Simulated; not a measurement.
# What GeF2 (model cell, started as fluorite) distorts into, part 2 of 2

Wanted: the energy along a soft mode of GeF2 (model cell, started as fluorite) and the structure at the end.

DFT PBEsol, scalar-relativistic, plane waves, PAW.

So far, highest frequency on the path or at a solved wavevector (cm⁻¹): step 2 (the dispersion) 376. Also lowest frequency on the path (cm⁻¹): step 2 -143.

The structure was built from a prototype and need not be the compound's stable phase.

### 4. The mode frozen in, largest atomic shift 0.14 Å

The atoms are moved along the unstable eigenvector, the largest shift by 0.14 Å, with the cell fixed.

Contents of input.yaml:

```yaml
crystal:
  lattice:
    - [0.0, -2.7266772251, -2.7266772251]
    - [0.0, 2.7266772251, -2.7266772251]
    - [10.9067089003, 0.0, 0.0]
  atoms:
    - { symbol: Ge, position: [0.5, 0.5, 0.75] }
    - { symbol: Ge, position: [0.5, 0.5, 0.25] }
    - { symbol: Ge, position: [-0.0218709764, 0.0218709764, 0.5] }
    - { symbol: Ge, position: [0.0218709764, -0.0218709764, 0.0] }
    - { symbol: F, position: [-0.0092574, 0.5351060062, 0.875] }
    - { symbol: F, position: [0.0092574, 0.4648939938, 0.375] }
    - { symbol: F, position: [0.5351060062, -0.0092574, 0.625] }
    - { symbol: F, position: [0.4648939938, 0.0092574, 0.125] }
    - { symbol: F, position: [-0.0092574, 0.5351060062, 0.125] }
    - { symbol: F, position: [0.0092574, 0.4648939938, 0.625] }
    - { symbol: F, position: [0.4648939938, 0.0092574, 0.875] }
    - { symbol: F, position: [0.5351060062, -0.0092574, 0.375] }
kpoints:
  mp_grid: { grid: [6, 6, 2] }
hamiltonian:
  xc: pbesol
scf:
  occupations: { method: gaussian, width: 0.02 }
output:
  forces: true
  stress: true
  eigenvalues: true
```

Started as:

```
$ dft run input.yaml --threads 4 --pin off --max-ram 7168MiB --backend cpu --events-out ev --progress --plain --runs-dir out
```

Numbers of over 12 decimals in the logs are rounded to 6 here.

Log:

```text
[...]
Crystal: 12 atoms, lattice volume = 162.178 Å³
Basis set: ecut = 420 eV, 3245 PW (Γ), exchange–correlation on 54×54×150 points (8 copies of the dense FFT grid, shifted against one another)
Bands: 68, of which v1, the nominal top of the filled ones, is band 56 counted from 1 (55 counted from 0)
Symmetry: 8 space group operations
[...]
k-points: 26 of 72
[...]
k-point 0: bands = [... 52 lower, 2.8141, 3.6006, 3.8673, 4.6644, 8.7168, 8.9565, 9.4925, 10.3163, ... 5 higher]
  k-point 1: bands = [... 52 lower, 2.8291, 2.8291, 4.4280, 4.4280, 8.7522, 8.7522, 10.0359, 10.0359, ... 5 higher]
  k-point 2: bands = [... 52 lower, 2.8974, 4.0283, 4.2788, 4.8018, 9.2096, 9.2572, 9.6845, 10.0542, ... 5 higher]
  k-point 25: bands = [... 52 lower, 4.5737, 4.5737, 4.9295, 4.9295, 9.1703, 9.1703, 9.2831, 9.2831, ... 5 higher]
[key lines of the parts left out:]
SCF converged after 8 iterations
Free energy (F): -23418.042085 eV
Fermi energy:    6.847062 eV
P = ⅓ Tr σ = 1.1097 GPa (11.097 kbar)
```

It took 5.5 s on 4 threads of Arm Neoverse V1, shared host; peak memory 0.65 GiB.

A gap read on the k-mesh alone can miss the band edges.

This step gave:

```
pressure                         : 1.110 GPa
gap on the k-mesh                : 3.537 eV
energy from the undistorted cell : -8.842 meV/atom
```

The energy, extrapolated to zero smearing, is -8.84 meV/atom against the undistorted cell.

### 5. Energy along the mode, all amplitudes (two of the runs are shown above)

An imaginary frequency means negative curvature, so the energy should fall and then rise again as anharmonic terms take over.

Numbers from this step:

```yaml
depth_at_the_lowest_point_sampled: 8.842 meV/atom
largest_atomic_shift_at_that_point: 0.14 Å
```

The energy from the parent by largest atomic shift:

```
largest atomic shift (Å)  energy from the parent (meV/atom)
                   0.000                                  0
                   0.040                              -1.04
                   0.080                              -3.82
                   0.140                              -8.84
                   0.220                              -7.75
                   0.320                               30.9
```

Displacement at unit largest shift by atom:

```
atom  x (Å)   y (Å)   z (Å)   size
 Ge1  0.000   0.000   0.000  0.000
 Ge2  0.000   0.000   0.000  0.000
 Ge3  0.000   0.852   0.000  0.852
 Ge4  0.000  -0.852   0.000  0.852
  F5  0.000   0.864  -0.503  1.000
  F6  0.000  -0.864   0.503  1.000
  F7  0.000  -0.864  -0.503  1.000
  F8  0.000   0.864   0.503  1.000
  F9  0.000   0.864  -0.503  1.000
 F10  0.000  -0.864   0.503  1.000
 F11  0.000   0.864   0.503  1.000
 F12  0.000  -0.864  -0.503  1.000
```

The lowest of the steps tried is at 0.14 Å, 8.84 meV/atom below the parent; the bottom of the well need not coincide with a step.

### 6. Relaxing from the distorted cell

Starting from the lowest point found, all atoms and the cell are let go, so that strain and other modes of the same symmetry can join in.

Changes to input.yaml since step 4:

```diff
@@ -23,3 +23,3 @@
 scf:
-  occupations: { method: gaussian, width: 0.02 }
+  occupations: { method: fixed }
 output:
@@ -28 +28,6 @@
   eigenvalues: true
+relax:
+  adjacent_minimum: "off"
+  f_tol: 0.002
+  max_steps: 120
+  cell: { stress_tol: 0.03 }
```

Log:

```text
[...]
Crystal: 12 atoms, lattice volume = 162.178 Å³
Basis set: ecut = 420 eV, 3245 PW (Γ), exchange–correlation on 54×54×150 points (8 copies of the dense FFT grid, shifted against one another)
Bands: 68, of which v1, the nominal top of the filled ones, is band 56 counted from 1 (55 counted from 0)
Symmetry: 8 space group operations
[...]
k-points: 26 of 72
[...]
SCF iter   1: F=—  HF=-23418.095454 eV  |F-HF|=—  |Δ(HF+E_count)|=         —  Δρ=1.40e-2  dr2=2.01e-1  ethr=1.77e-3  ⟨swp⟩=4.0  Hψ=5664  notcnv=0  defer=203
[...]
SCF iter   8: F=-23418.042085 eV  HF=-23418.042084 eV  |F-HF|=5.36e-8  |Δ(HF+E_count)|=   4.00e-7  Δρ=2.54e-6  dr2=1.28e-8  ethr=8.93e-11  ⟨swp⟩=5.0  Hψ=6279  notcnv=0
SCF 1 converged in 8 iterations: F = -23418.042085 eV  dr2 = 1.28e-8
[...]
relax step   1: F+E_penalty+E_count = -23418.04208455 eV  Δ(F+E_penalty+E_count) = +0.000e0 eV  max|allowed force component| = 2.231e-1 eV/Å  Δτ_max = 0.0000 Å  P = +1.110 GPa  Ω = 162.178 Å³  (8 SCF iters, dr2 threshold 1.00e-7 eV, accepted)
Crystal: 12 atoms, lattice volume = 164.864 Å³
Basis set: ecut = 420 eV, 3273 PW (Γ), exchange–correlation on 54×54×150 points (8 copies of the dense FFT grid, shifted against one another)
[...]
iter 1 solved again at ethr=2.02e-5 eV; its pass at ethr=3.10e-3 eV (dr2=2.26e-2 eV) is discarded
[...]
SCF iter   6: F=-23418.065895 eV  HF=-23418.065894 eV  |F-HF|=3.36e-7  |Δ(HF+E_count)|=   5.31e-6  Δρ=1.92e-5  dr2=6.66e-7  ethr=1.07e-9  ⟨swp⟩=8.0  Hψ=7606  notcnv=0
SCF 2 converged in 6 iterations: F = -23418.065895 eV  dr2 = 6.66e-7
relax step   2: F+E_penalty+E_count = -23418.06589464 eV  Δ(F+E_penalty+E_count) = -2.381e-2 eV  max|allowed force component| = 2.899e-1 eV/Å  Δτ_max = 0.0327 Å  P = -0.341 GPa  Ω = 164.864 Å³  energy of the carried Pulay correction = -1.070e-2 eV  (6 SCF iters, dr2 threshold 1.20e-6 eV, accepted)
Crystal: 12 atoms, lattice volume = 165.433 Å³
Basis set: ecut = 420 eV, 3281 PW (Γ), exchange–correlation on 54×54×150 points (8 copies of the dense FFT grid, shifted against one another)
[...]
SCF iter   6: F=-23418.076398 eV  HF=-23418.076397 eV  |F-HF|=1.78e-7  |Δ(HF+E_count)|=   4.18e-7  Δρ=9.80e-6  dr2=2.32e-7  ethr=1.07e-9  ⟨swp⟩=8.0  Hψ=7151  notcnv=0
SCF 3 converged in 6 iterations: F = -23418.076398 eV  dr2 = 2.32e-7
relax step   3: F+E_penalty+E_count = -23418.07639765 eV  Δ(F+E_penalty+E_count) = -1.050e-2 eV  max|allowed force component| = 2.579e-1 eV/Å  Δτ_max = 0.0159 Å  P = -0.477 GPa  Ω = 165.433 Å³  energy of the carried Pulay correction = -1.294e-2 eV  (6 SCF iters, dr2 threshold 1.20e-6 eV, accepted)
[... from here on, the SCF cycles and remarks between the steps are left out ...]
relax step   4: F+E_penalty+E_count = -23418.11296270 eV  Δ(F+E_penalty+E_count) = -3.657e-2 eV  max|allowed force component| = 2.221e-2 eV/Å  Δτ_max = 0.0832 Å  P = +0.046 GPa  Ω = 166.598 Å³  energy of the carried Pulay correction = -1.751e-2 eV  (7 SCF iters, dr2 threshold 1.20e-6 eV, accepted)
relax step   5: F+E_penalty+E_count = -23418.11212987 eV  Δ(F+E_penalty+E_count) = +8.328e-4 eV  max|allowed force component| = 1.697e-2 eV/Å  Δτ_max = 0.0188 Å  P = -0.128 GPa  Ω = 166.965 Å³  energy of the carried Pulay correction = -1.894e-2 eV  (7 SCF iters, dr2 threshold 3.08e-8 eV, accepted)
relax step   6: F+E_penalty+E_count = -23418.11343258 eV  Δ(F+E_penalty+E_count) = -1.303e-3 eV  max|allowed force component| = 6.791e-4 eV/Å  Δτ_max = 0.0050 Å  P = -0.001 GPa  Ω = 166.764 Å³  energy of the carried Pulay correction = -1.816e-2 eV  (6 SCF iters, dr2 threshold 5.91e-8 eV, accepted)
relax step   7: F+E_penalty+E_count = -23418.14127786 eV  Δ(F+E_penalty+E_count) = -2.785e-2 eV  max|allowed force component| = 5.013e-4 eV/Å  Δτ_max = 0.0000 Å  P = +0.318 GPa  Ω = 166.764 Å³  stress off target by 5.50e-1 GPa  SCF on the basis re-selected at this cell (its energy is not comparable with the rows above)  (8 SCF iters)
relax step   8: F+E_penalty+E_count = -23418.14011987 eV  Δ(F+E_penalty+E_count) = +1.158e-3 eV  max|allowed force component| = 2.795e-3 eV/Å  Δτ_max = 0.0089 Å  P = +0.033 GPa  Ω = 167.584 Å³  energy of the carried Pulay correction = -3.299e-3 eV  (5 SCF iters, dr2 threshold 7.57e-7 eV, accepted)
relax step   9: F+E_penalty+E_count = -23418.13974768 eV  Δ(F+E_penalty+E_count) = +3.722e-4 eV  max|allowed force component| = 7.538e-4 eV/Å  Δτ_max = 0.0033 Å  P = +0.011 GPa  Ω = 167.688 Å³  energy of the carried Pulay correction = -3.730e-3 eV  (7 SCF iters, dr2 threshold 1.01e-8 eV, accepted)
relax step  10: F+E_penalty+E_count = -23418.14363254 eV  Δ(F+E_penalty+E_count) = -3.885e-3 eV  max|allowed force component| = 6.610e-4 eV/Å  Δτ_max = 0.0000 Å  P = +0.027 GPa  Ω = 167.688 Å³  stress off target by 6.58e-2 GPa  SCF on the basis re-selected at this cell (its energy is not comparable with the rows above)  (7 SCF iters)
relax step  11: F+E_penalty+E_count = -23418.14329936 eV  Δ(F+E_penalty+E_count) = +3.332e-4 eV  max|allowed force component| = 9.263e-4 eV/Å  Δτ_max = 0.0038 Å  P = +0.009 GPa  Ω = 167.784 Å³  energy of the carried Pulay correction = -3.823e-4 eV  (6 SCF iters, dr2 threshold 1.08e-8 eV, accepted)
[...]
SCF iter   6: F=-23418.143643 eV  HF=-23418.143643 eV  |F-HF|=0.00e0  |Δ(HF+E_count)|=  3.97e-10  Δρ=9.87e-8  dr2=1.01e-11  ethr=1.00e-12  ⟨swp⟩=9.1  Hψ=7496  notcnv=0
SCF 12 converged in 6 iterations: F = -23418.143643 eV  dr2 = 1.01e-11
relax step  12: F+E_penalty+E_count = -23418.14364315 eV  Δ(F+E_penalty+E_count) = -3.438e-4 eV  max|allowed force component| = 9.229e-4 eV/Å  Δτ_max = 0.0000 Å  P = +0.010 GPa  Ω = 167.784 Å³  stress off target by 1.46e-2 GPa  SCF on the basis re-selected at this cell (its energy is not comparable with the rows above)  (6 SCF iters)
[...]
SCF converged after 6 iterations
Free energy (F): -23418.143643 eV
[...]
Internal energy: -23418.143643 eV  (E = F + TS)
E sigma→0 (E₀):  -23418.143643 eV
Fermi energy:    4.679277 eV
[...]
--- Forces (eV/Å), atoms counted from 1 ---
  atom   1  Ge     0.00000000     0.00000000     0.00000000
  atom   2  Ge     0.00000000    -0.00000000    -0.00000000
  atom   3  Ge    -0.00000000    -0.00042815     0.00000000
  atom   4  Ge     0.00000000     0.00042815    -0.00000000
  atom   5  F     -0.00021934    -0.00005027     0.00092292
  atom   6  F     -0.00021934     0.00005027    -0.00092292
  atom   7  F      0.00021934     0.00005027     0.00092292
  atom   8  F      0.00021934    -0.00005027    -0.00092292
  atom   9  F      0.00021934    -0.00005027     0.00092292
  atom  10  F      0.00021934     0.00005027    -0.00092292
  atom  11  F     -0.00021934    -0.00005027    -0.00092292
  atom  12  F     -0.00021934     0.00005027     0.00092292
  max |Σ_I F_I| component: 1.73e-18 eV/Å
--- Stress (GPa, compression-positive) ---
        0.005189       0.000000      -0.000000
        0.000000       0.014552      -0.000000
       -0.000000      -0.000000       0.010364
  P = ⅓ Tr σ = 0.0100 GPa (0.100 kbar)
--- Band table (eV; the first three rows and the last of 26) ---
  k-point 0: bands = [... 52 lower, 2.4813, 2.9512, 3.6571, 4.1638, 8.1481, 8.1565, 9.4901, 9.7965, ... 8 higher]
  k-point 1: bands = [... 52 lower, 2.4593, 2.4593, 3.9812, 3.9812, 8.1256, 8.1256, 9.6099, 9.6099, ... 8 higher]
  k-point 2: bands = [... 52 lower, 2.4242, 3.3715, 3.9755, 4.3079, 8.4412, 8.5904, 9.4930, 9.6456, ... 8 higher]
  k-point 25: bands = [... 52 lower, 4.0691, 4.0691, 4.6440, 4.6440, 8.6873, 8.6873, 8.9686, 8.9686, ... 8 higher]
--- Relaxed structure (9 steps of the walk, 9 accepted, 3 SCFs on fresh bases) ---
  F+E_penalty+E_count = -23418.14364315 eV   max|allowed force component| = 9.229e-4 eV/Å   (the final SCF, on the basis selected at the relaxed cell)
  cell:  # Å, volume = 167.7840 Å³
    - [0.0, -2.826098, -2.772934]
    - [0.0, 2.826098, -2.772934]
    - [10.705173, 0.0, 0.0]
  atoms:
    - { symbol: Ge, position: [0.500000, 0.500000, 0.750000] }
    - { symbol: Ge, position: [0.500000, 0.500000, 0.25] }
    - { symbol: Ge, position: [-0.031258, 0.031258, 0.5] }
    - { symbol: Ge, position: [0.031258, -0.031258, 0] }
    - { symbol: F, position: [-0.023717, 0.562618, 0.872572] }
    - { symbol: F, position: [0.023717, 0.437382, 0.372572] }
    - { symbol: F, position: [0.562618, -0.023717, 0.627428] }
    - { symbol: F, position: [0.437382, 0.023717, 0.127428] }
    - { symbol: F, position: [-0.023717, 0.562618, 0.127428] }
    - { symbol: F, position: [0.023717, 0.437382, 0.627428] }
    - { symbol: F, position: [0.437382, 0.023717, 0.872572] }
    - { symbol: F, position: [0.562618, -0.023717, 0.372572] }
```

Run time: 68 s. Hardware: 4 threads; peak memory 0.69 GiB; 4.4 min of CPU time.

Relaxation path:

```
step  energy less that of the first step (eV)  largest force component (eV/Å)  pressure (GPa)  volume (Å³)
   1                                   0.0000                          0.2231            1.11       162.18
   2                                  -0.0238                          0.2899           -0.34       164.86
   3                                  -0.0343                          0.2579           -0.48       165.43
   4                                  -0.0709                          0.0222            0.05       166.60
   5                                  -0.0700                          0.0170           -0.13       166.96
   6                                  -0.0713                          0.0007            0.00       166.76
  7*                                  -0.0992                          0.0005            0.32       166.76
   8                                  -0.0980                          0.0028            0.03       167.58
   9                                  -0.0977                          0.0008            0.01       167.69
 10*                                  -0.1015                          0.0007            0.03       167.69
  11                                  -0.1012                          0.0009            0.01       167.78
 12*                                  -0.1016                          0.0009            0.01       167.78
```

Relaxation steps marked * repeat the geometry before them on a plane-wave basis chosen anew for their cell, so energy and pressure can jump there.

Forces are held to the 8 operations that the run works with; a distortion that breaks them can't arise in this run.

```
conventional cell, symmetrised  before   after  change
                         a (Å)   5.453   5.546  +1.7 %
                         b (Å)   5.453   5.652  +3.6 %
                         c (Å)  10.907  10.705  -1.8 %
              volume (Å³/atom)   13.51   13.98  +3.5 %
```

The atoms that moved most (Å, as changes of fractional coordinates times the final cell):

```
atom      dx      dy      dz  length
  F5  -0.026   0.119  -0.036   0.127
  F9   0.026   0.119  -0.036   0.127
  F7   0.026  -0.119  -0.036   0.127
 F12  -0.026  -0.119  -0.036   0.127
 F11  -0.026   0.119   0.036   0.127
  F8   0.026   0.119   0.036   0.127
 F10   0.026  -0.119   0.036   0.127
  F6  -0.026  -0.119   0.036   0.127
```

Final coordinates:

```xyz
12
Lattice="0.0000 -2.8261 -2.7729 0.0000 2.8261 -2.7729 10.7052 0.0000 0.0000" Properties=species:S:1:pos:R:3 pbc="T T T"
Ge    8.0289    0.0000   -2.7729
Ge    2.6763    0.0000   -2.7729
Ge    5.3526    0.1767    0.0000
Ge    0.0000   -0.1767    0.0000
F     9.3410    1.6570   -1.4943
F     3.9885    1.1691   -1.2786
F     6.7167   -1.6570   -1.4943
F     1.3641   -1.1691   -1.2786
F     1.3641    1.6570   -1.4943
F     6.7167    1.1691   -1.2786
F     9.3410   -1.1691   -1.2786
F     3.9885   -1.6570   -1.4943
```

Numbers from this step:

* pressure: 0.01004 GPa
* gap on the k-mesh: 3.446 eV
* volume per atom: 13.98 Å³

The distorted start has space group Cmcm; the relaxation ends in Cmcm.

### 7. Outcome

```yaml
unstable_mode_of_the_parent: q = (0, 0.25, 0.25), 130i cm⁻¹
depth_at_the_lowest_point_sampled: 8.84 meV/atom
largest_atomic_shift_at_that_point: 0.14 Å
space_group_reached_within_0p01_a: Cmcm
energy_gained_over_the_parent_first_relaxation_on_the_mesh_of_the_frozen_mode: 17.3 meV/atom
volume_per_atom_phase_reached: 14.0 Å³
gap_on_the_k_mesh_phase_reached: 3.45 eV
```

What this shows: Along this mode the structure falls into Cmcm, 17.3 meV/atom below the parent. At the parent's cell the well is 8.842 meV/atom deep on the steps tried, with its lowest point at a shift of 0.14 Å. Relaxing atoms and cell changes the gain by +8.46 meV/atom against the lowest step (energies at zero smearing). The modes of the phase reached were not computed on this path. Of the 4 patterns followed to their end from this parent, this one ends 144 meV/atom above the lowest, P4_12_12. Each path keeps the symmetry of its pattern, so a lower phase may lie along a pattern not tried. The program warns that the interpolation holds no quadrupole term, so branches close to Γ can be off in this crystal. The starting cell was built on a prototype and not taken from a measurement, so the phase need not exist.

[Logs are printed without paths, hosts, clocks, repeated set-up lines and the standing remarks that a program may print on its own settings, such as how far it seeks lower states.]

[Hosts, paths, dates, database ids (printed as entryN), source tags and the programs' standing remarks are cut or masked in the printed files.]
